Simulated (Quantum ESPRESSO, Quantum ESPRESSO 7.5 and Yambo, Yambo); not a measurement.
## Quasiparticle gap of SnS2 (1T monolayer) in Yambo

How does a plane-wave GW calculation on SnS2 (1T monolayer) run from the first input to the gap?

Program: Quantum ESPRESSO 7.5 and Yambo 5.3.0. Level of theory: PBE and many-body steps on it, plane waves. Results are calculated unless marked as measured.

### 1. Set-up

The cell holds 3 atoms: 1 Sn and 2 S. Cell: a = 3.705 Å, b = 3.705 Å, c = 15.000 Å, α = 90.0°, β = 90.0°, γ = 120.0°. Vacuum lies along c.

The structure was relaxed with PBE. The runs that relaxed it are not among those shown.

### 2. Ground state

This step: Quantum ESPRESSO 7.5; DFT, PBE with spin-orbit coupling, plane waves, norm-conserving pseudopotentials.

The ground-state density comes first.

Input file pw.in:

```
&control
  calculation = 'scf'
  prefix = 'x'
  outdir = 'o'
  pseudo_dir = 'pseudo'
/
&system
  ibrav = 0
  nat = 3
  ntyp = 2
  ecutwfc = 64.0
  nbnd = 36
  force_symmorphic = .true.
  noncolin = .true.
  lspinorb = .true.
/
&electrons
  conv_thr = 1e-10
  electron_maxstep = 80
  mixing_beta = 0.5
/
ATOMIC_SPECIES
  Sn 118.71 Sn.upf
  S 32.06 S.upf
CELL_PARAMETERS angstrom
  3.7050159767 -0.0000000002 0.0000000000
  -1.8525079882 3.2086379573 0.0000000000
  0.0000000000 0.0000000000 15.0000000000
ATOMIC_POSITIONS crystal
  Sn 0.0000000000 0.0000000000 0.5000000000
  S 0.3333333333 0.6666666667 0.5986845022
  S 0.6666666667 0.3333333333 0.4013154978
K_POINTS automatic
  9 9 1 0 0 0
```

Run with:

```console
OMP_NUM_THREADS=1 mpirun -n 4 pw.x -nk 4 -in pw.in > pw.out
```

The log of the run:

```text
Program PWSCF v.7.5 starts

     This program is part of the open-source Quantum ESPRESSO suite
     for quantum simulation of materials; please cite
         "P. Giannozzi et al., J. Phys.:Condens. Matter 21 395502 (2009);
         "P. Giannozzi et al., J. Phys.:Condens. Matter 29 465901 (2017);
         "P. Giannozzi et al., J. Chem. Phys. 152 154105 (2020);
     in publications or presentations arising from this work. More details at
     Message from routine setup:
     using ibrav=0 with symmetry is DISCOURAGED, use correct ibrav instead

     G-vector sticks info

     bravais-lattice index     =            0
     lattice parameter (alat)  =       7.0015  a.u.
     unit-cell volume          =    1203.3686 (a.u.)^3
     number of atoms/cell      =            3
     number of atomic types    =            2
     number of electrons       =        26.00
     number of Kohn-Sham states=           36
     kinetic-energy cutoff     =      64.0000  Ry
     charge density cutoff     =     256.0000  Ry
     scf convergence threshold =      1.0E-10
     mixing beta               =       0.5000
     number of iterations used =            8  plain     mixing
     Exchange-correlation= PBE
                           (   1   4   3   4   0   0   0)
     Non magnetic calculation with spin-orbit

     celldm(1)=   7.001465  celldm(2)=   0.000000  celldm(3)=   0.000000
     celldm(4)=   0.000000  celldm(5)=   0.000000  celldm(6)=   0.000000

     crystal axes: (cart. coord. in units of alat)
               a(1) = (   1.000000  -0.000000   0.000000 )
               a(2) = (  -0.500000   0.866025   0.000000 )
               a(3) = (   0.000000   0.000000   4.048566 )

     reciprocal axes: (cart. coord. in units 2 pi/alat)
               b(1) = (  1.000000  0.577350 -0.000000 )
               b(2) = (  0.000000  1.154701 -0.000000 )
               b(3) = ( -0.000000 -0.000000  0.247001 )
     Pseudo is Norm-conserving + core correction, Zval = 14.0
     Generated using ONCVPSP code by D. R. Hamann
     Using radial grid of 1668 points, 10 beta functions with:
     Pseudo is Norm-conserving + core correction, Zval =  6.0
     Generated using ONCVPSP code by D. R. Hamann
     Using radial grid of 1146 points, 10 beta functions with:
     Sn               14.00   118.71000     Sn( 1.00)
     S                 6.00    32.06000     S ( 1.00)

     12 Sym. Ops., with inversion, found

   Cartesian axes

     site n.     atom                  positions (alat units)
         1        Sn     tau(   1) = (   0.0000000   0.0000000   2.0242828  )
         2        S      tau(   2) = (  -0.0000000   0.5773503   2.4238134  )
         3        S      tau(   3) = (   0.5000000   0.2886751   1.6247521  )

     number of k points=    12
                       cart. coord. in units 2pi/alat
        k(    1) = (   0.0000000   0.0000000   0.0000000), wk =   0.0123457
        k(    2) = (   0.0000000   0.1283001   0.0000000), wk =   0.0740741
        k(    3) = (   0.0000000   0.2566001   0.0000000), wk =   0.0740741
        k(    4) = (   0.0000000   0.3849002   0.0000000), wk =   0.0740741
        k(    5) = (   0.0000000   0.5132002   0.0000000), wk =   0.0740741
        k(    6) = (   0.1111111   0.1924501   0.0000000), wk =   0.0740741
        k(    7) = (   0.1111111   0.3207501   0.0000000), wk =   0.1481481
        k(    8) = (   0.1111111   0.4490502   0.0000000), wk =   0.1481481
        k(    9) = (   0.1111111   0.5773503   0.0000000), wk =   0.0740741
        k(   10) = (   0.2222222   0.3849002   0.0000000), wk =   0.0740741
        k(   11) = (   0.2222222   0.5132002   0.0000000), wk =   0.1481481
        k(   12) = (   0.3333333   0.5773503   0.0000000), wk =   0.0246914

     Dense  grid:    83179 G-vectors     FFT dimensions: (  36,  36, 150)

     Initial potential from superposition of free atoms

     starting charge      25.9984, renormalised to      26.0000
     Starting wfcs are   34 randomized atomic wfcs +    2 random wfcs

     per-process dynamical memory:   136.0 Mb

     Self-consistent Calculation

     iteration #  1     ecut=    64.00 Ry     beta= 0.50

     Threshold (ethr) on eigenvalues was too large:
     Diagonalizing with lowered threshold

     total energy              =    -201.72936157 Ry
     estimated scf accuracy    <       0.13549862 Ry

     iteration #  2     ecut=    64.00 Ry     beta= 0.50

     total energy              =    -201.75720475 Ry
     estimated scf accuracy    <       0.02949900 Ry

     iteration #  3     ecut=    64.00 Ry     beta= 0.50

     total energy              =    -201.76369625 Ry
     estimated scf accuracy    <       0.00321012 Ry

     iteration #  4     ecut=    64.00 Ry     beta= 0.50

     total energy              =    -201.76402102 Ry
     estimated scf accuracy    <       0.00038409 Ry

     iteration #  5     ecut=    64.00 Ry     beta= 0.50

     total energy              =    -201.76404500 Ry
     estimated scf accuracy    <       0.00002209 Ry

     iteration #  6     ecut=    64.00 Ry     beta= 0.50

     total energy              =    -201.76405170 Ry
     estimated scf accuracy    <       0.00000226 Ry

     iteration #  7     ecut=    64.00 Ry     beta= 0.50

     total energy              =    -201.76405210 Ry
     estimated scf accuracy    <       0.00000013 Ry

     iteration #  8     ecut=    64.00 Ry     beta= 0.50

     total energy              =    -201.76405216 Ry
     estimated scf accuracy    <       0.00000001 Ry

     iteration #  9     ecut=    64.00 Ry     beta= 0.50

     total energy              =    -201.76405216 Ry
     estimated scf accuracy    <          6.9E-09 Ry

     iteration # 10     ecut=    64.00 Ry     beta= 0.50

     total energy              =    -201.76405216 Ry
     estimated scf accuracy    <          3.5E-10 Ry

     iteration # 11     ecut=    64.00 Ry     beta= 0.50

     End of self-consistent calculation

          k = 0.0000 0.0000 0.0000 ( 10387 PWs)   bands (ev):

   -23.0993 -23.0993 -23.0726 -23.0726 -22.0792 -22.0792 -22.0389 -22.0389
   -22.0351 -22.0351 -14.9903 -14.9903 -13.3073 -13.3073  -6.5689  -6.5689
    -2.5165  -2.5165  -2.2720  -2.2720  -2.1541  -2.1541  -1.8899  -1.8899
    -1.8439  -1.8439   0.5320   0.5320   1.9966   1.9966   3.4470   3.4470
     3.8248   3.8248   4.5825   4.5829

          k = 0.0000 0.1283 0.0000 ( 10371 PWs)   bands (ev):

   -23.0981 -23.0981 -23.0733 -23.0733 -22.0775 -22.0775 -22.0420 -22.0420
   -22.0332 -22.0332 -14.8609 -14.8609 -13.2164 -13.2164  -6.6161  -6.6161
    -3.1222  -3.1222  -2.5965  -2.5965  -2.4233  -2.4233  -2.3282  -2.3282
    -1.7679  -1.7679   0.9641   0.9641   2.5673   2.5673   3.4712   3.4712
     3.9684   3.9684   4.8648   4.8648

          k = 0.0000 0.2566 0.0000 ( 10381 PWs)   bands (ev):

   -23.0961 -23.0961 -23.0745 -23.0745 -22.0773 -22.0773 -22.0471 -22.0471
   -22.0267 -22.0267 -14.4867 -14.4867 -12.9841 -12.9841  -6.9079  -6.9079
    -4.4055  -4.4055  -3.2360  -3.2360  -3.1112  -3.1112  -2.3079  -2.3079
    -1.7932  -1.7932   0.9060   0.9060   3.0097   3.0097   4.2352   4.2352
     4.5316   4.5316   5.1542   5.1542

          k = 0.0000 0.3849 0.0000 ( 10378 PWs)   bands (ev):

     [... further k-points ...]

     highest occupied, lowest unoccupied level (ev):    -1.7679   -0.1444

!    total energy              =    -201.76405216 Ry
     estimated scf accuracy    <          9.1E-11 Ry

     The total energy is the sum of the following terms:
     one-electron contribution =    -565.20936325 Ry
     hartree contribution      =     289.23832259 Ry
     xc contribution           =     -56.77185849 Ry
     ewald contribution        =     130.97884699 Ry

     convergence has been achieved in  11 iterations

     XML data file, charge density, pseudopotentials, collected wavefunctions

=------------------------------------------------------------------------------=
   JOB DONE.
=------------------------------------------------------------------------------=
```

Wall time 52 s (4 MPI ranks of Arm Neoverse V1, shared host); peak memory 0.98 GiB; 3.5 min of CPU time.

This step gave:

```
total energy               : -2745.1398 eV
gap                        : 1.624 eV
k of the valence top       : 0, 0.1111, 0
k of the conduction bottom : 0, 0.4444, 0
least direct gap           : 1.841 eV
```

The gap is indirect, with the least direct gap 0.22 eV higher.

### 3. Bands along the symmetry lines

The cheap functional maps the bands first; the places of the edges decide which points the dearer methods must see.

Input file pw.in:

```
&control
  calculation = 'bands'
  prefix = 'x'
  outdir = 'o'
  pseudo_dir = 'pseudo'
/
&system
  ibrav = 0
  nat = 3
  ntyp = 2
  ecutwfc = 64.0
  nbnd = 38
  force_symmorphic = .true.
  noncolin = .true.
  lspinorb = .true.
/
&electrons
  conv_thr = 1e-9
  electron_maxstep = 80
  diago_full_acc = .true.
  diago_thr_init = 5e-6
/
ATOMIC_SPECIES
  Sn 118.71 Sn.upf
  S 32.06 S.upf
CELL_PARAMETERS angstrom
  3.7050159767 -0.0000000002 0.0000000000
  -1.8525079882 3.2086379573 0.0000000000
  0.0000000000 0.0000000000 15.0000000000
ATOMIC_POSITIONS crystal
  Sn 0.0000000000 0.0000000000 0.5000000000
  S 0.3333333333 0.6666666667 0.5986845022
  S 0.6666666667 0.3333333333 0.4013154978
K_POINTS crystal
  25
  0.00000000 0.00000000 0.00000000 1
  0.06250000 0.00000000 0.00000000 1
  0.12500000 0.00000000 0.00000000 1
  0.18750000 0.00000000 0.00000000 1
  0.25000000 0.00000000 0.00000000 1
  0.31250000 0.00000000 0.00000000 1
  0.37500000 0.00000000 0.00000000 1
  0.43750000 0.00000000 0.00000000 1
  0.50000000 0.00000000 0.00000000 1
  0.47916667 0.04166667 0.00000000 1
  0.45833333 0.08333333 0.00000000 1
  0.43750000 0.12500000 0.00000000 1
  0.41666666 0.16666666 0.00000000 1
  0.39583333 0.20833333 0.00000000 1
  0.37500000 0.25000000 0.00000000 1
  0.35416666 0.29166666 0.00000000 1
  0.33333333 0.33333333 0.00000000 1
  0.29166666 0.29166666 0.00000000 1
  0.25000000 0.25000000 0.00000000 1
  0.20833333 0.20833333 0.00000000 1
  0.16666666 0.16666666 0.00000000 1
  0.12500000 0.12500000 0.00000000 1
  0.08333333 0.08333333 0.00000000 1
  0.04166667 0.04166667 0.00000000 1
  0.00000000 0.00000000 0.00000000 1
```

The log of the run:

```text
[banner, memory and clock lines left out]
Program PWSCF v.7.5 starts

     Atomic positions and unit cell read from directory:
     o/x.save/

     Message from routine setup:
     using ibrav=0 with symmetry is DISCOURAGED, use correct ibrav instead

     G-vector sticks info

     bravais-lattice index     =            0
     lattice parameter (alat)  =       7.0015  a.u.
     unit-cell volume          =    1203.3686 (a.u.)^3
     number of atoms/cell      =            3
     number of atomic types    =            2
     number of electrons       =        26.00
     number of Kohn-Sham states=           38
     kinetic-energy cutoff     =      64.0000  Ry
     charge density cutoff     =     256.0000  Ry
     Exchange-correlation= PBE
                           (   1   4   3   4   0   0   0)
     Non magnetic calculation with spin-orbit

     celldm(1)=   7.001465  celldm(2)=   0.000000  celldm(3)=   0.000000
     celldm(4)=   0.000000  celldm(5)=   0.000000  celldm(6)=   0.000000

     crystal axes: (cart. coord. in units of alat)
               a(1) = (   1.000000  -0.000000   0.000000 )
               a(2) = (  -0.500000   0.866025   0.000000 )
               a(3) = (   0.000000   0.000000   4.048566 )

     reciprocal axes: (cart. coord. in units 2 pi/alat)
               b(1) = (  1.000000  0.577350 -0.000000 )
               b(2) = (  0.000000  1.154701 -0.000000 )
               b(3) = ( -0.000000 -0.000000  0.247001 )
     Pseudo is Norm-conserving + core correction, Zval = 14.0
     Generated using ONCVPSP code by D. R. Hamann
     Using radial grid of 1668 points, 10 beta functions with:
     Pseudo is Norm-conserving + core correction, Zval =  6.0
     Generated using ONCVPSP code by D. R. Hamann
     Using radial grid of 1146 points, 10 beta functions with:
     Sn               14.00   118.71000     Sn( 1.00)
     S                 6.00    32.06000     S ( 1.00)

     12 Sym. Ops., with inversion, found

   Cartesian axes

     site n.     atom                  positions (alat units)
         1        Sn     tau(   1) = (   0.0000000   0.0000000   2.0242828  )
         2        S      tau(   2) = (  -0.0000000   0.5773503   2.4238134  )
         3        S      tau(   3) = (   0.5000000   0.2886751   1.6247521  )

     number of k points=    25
                       cart. coord. in units 2pi/alat
        k(    1) = (   0.0000000   0.0000000   0.0000000), wk =   0.0400000
        k(    2) = (   0.0625000   0.0360844   0.0000000), wk =   0.0400000
        k(    3) = (   0.1250000   0.0721688   0.0000000), wk =   0.0400000
[...]
[... 13 further rows ...]
        k(   24) = (   0.0416667   0.0721688   0.0000000), wk =   0.0400000
        k(   25) = (   0.0000000   0.0000000   0.0000000), wk =   0.0400000

     Dense  grid:    83179 G-vectors     FFT dimensions: (  36,  36, 150)

     The potential is recalculated from file :
     o/x.save/charge-density

     Starting wfcs are   34 randomized atomic wfcs +    4 random wfcs

     Band Structure Calculation

     End of band structure calculation

          k = 0.0000 0.0000 0.0000 ( 10387 PWs)   bands (ev):

   -23.0994 -23.0994 -23.0727 -23.0727 -22.0793 -22.0793 -22.0389 -22.0389
   -22.0351 -22.0351 -14.9904 -14.9904 -13.3073 -13.3073  -6.5690  -6.5690
    -2.5166  -2.5166  -2.2720  -2.2720  -2.1542  -2.1542  -1.8900  -1.8900
[...]
3.8248   3.8248   4.5825   4.5825   4.9079   4.9079

          k = 0.0625 0.0361 0.0000 ( 10353 PWs)   bands (ev):

[...]
3.8349   3.8349   4.6887   4.6887   4.9369   4.9369

          k = 0.1250 0.0722 0.0000 ( 10371 PWs)   bands (ev):

[...]
4.0279   4.0279   4.9164   4.9164   5.0412   5.0412

[...]
k = 0.0417 0.0722 0.0000 ( 10353 PWs)   bands (ev):

[...]
3.8533   3.8533   4.7202   4.7202   4.9467   4.9467

          k = 0.0000 0.0000 0.0000 ( 10387 PWs)   bands (ev):

[...]
-2.5166  -2.5166  -2.2720  -2.2720  -2.1542  -2.1542  -1.8900  -1.8900
    -1.8439  -1.8439   0.5319   0.5319   1.9965   1.9965   3.4469   3.4469
     3.8248   3.8248   4.5825   4.5825   4.9079   4.9079

     XML data file, pseudopotentials, collected wavefunctions
```

Run time: 40 s. Hardware: 4 MPI ranks; peak memory 0.65 GiB; 2.7 min of CPU time.

Numbers from this step:

```yaml
gap: 1.560 eV
k_of_the_valence_top: 0.125, 0, 0
k_of_the_conduction_bottom: 0.5, 0, 0
least_direct_gap: 1.795 eV
```

The gap is 1.560 eV, −0.063 eV from the run before at this level.

Electronic bands along the path, in eV, zero at the top of the highest filled band:

| point | band 23 | band 24 | band 25 | band 26 | band 27 | band 28 | band 29 | band 30 |
| --- | --- | --- | --- | --- | --- | --- | --- | --- |
| Γ | -0.13 | -0.13 | -0.08 | -0.08 | 2.29 | 2.29 | 3.76 | 3.76 |
| halfway | -0.51 | -0.51 | -0.06 | -0.06 | 2.52 | 2.52 | 4.84 | 4.84 |
| M | -0.44 | -0.44 | -0.23 | -0.23 | 1.56 | 1.56 | 4.78 | 4.78 |
| halfway | -0.65 | -0.65 | -0.39 | -0.39 | 2.29 | 2.29 | 5.75 | 5.75 |
| K | -0.57 | -0.57 | -0.56 | -0.56 | 2.64 | 2.64 | 6.05 | 6.05 |
| halfway | -0.74 | -0.74 | -0.27 | -0.27 | 2.81 | 2.81 | 5.45 | 5.45 |
| Γ | -0.13 | -0.13 | -0.08 | -0.08 | 2.29 | 2.29 | 3.76 | 3.76 |

(Part 1 of 3 ends here.)

[Paths, hosts, dates, memory and timing lines, banners, echoed tables and standing remarks are left out of the program output.]

[Logs are printed without paths, hosts, clocks, repeated set-up lines and the standing remarks that a program may print on its own settings, such as how far it seeks lower states.]

[Runs of the session that timed out or met a known fault of the program may be left out.]

[Hosts, paths, dates, database ids (printed as entryN), source tags and the programs' standing remarks are cut or masked in the printed files.]
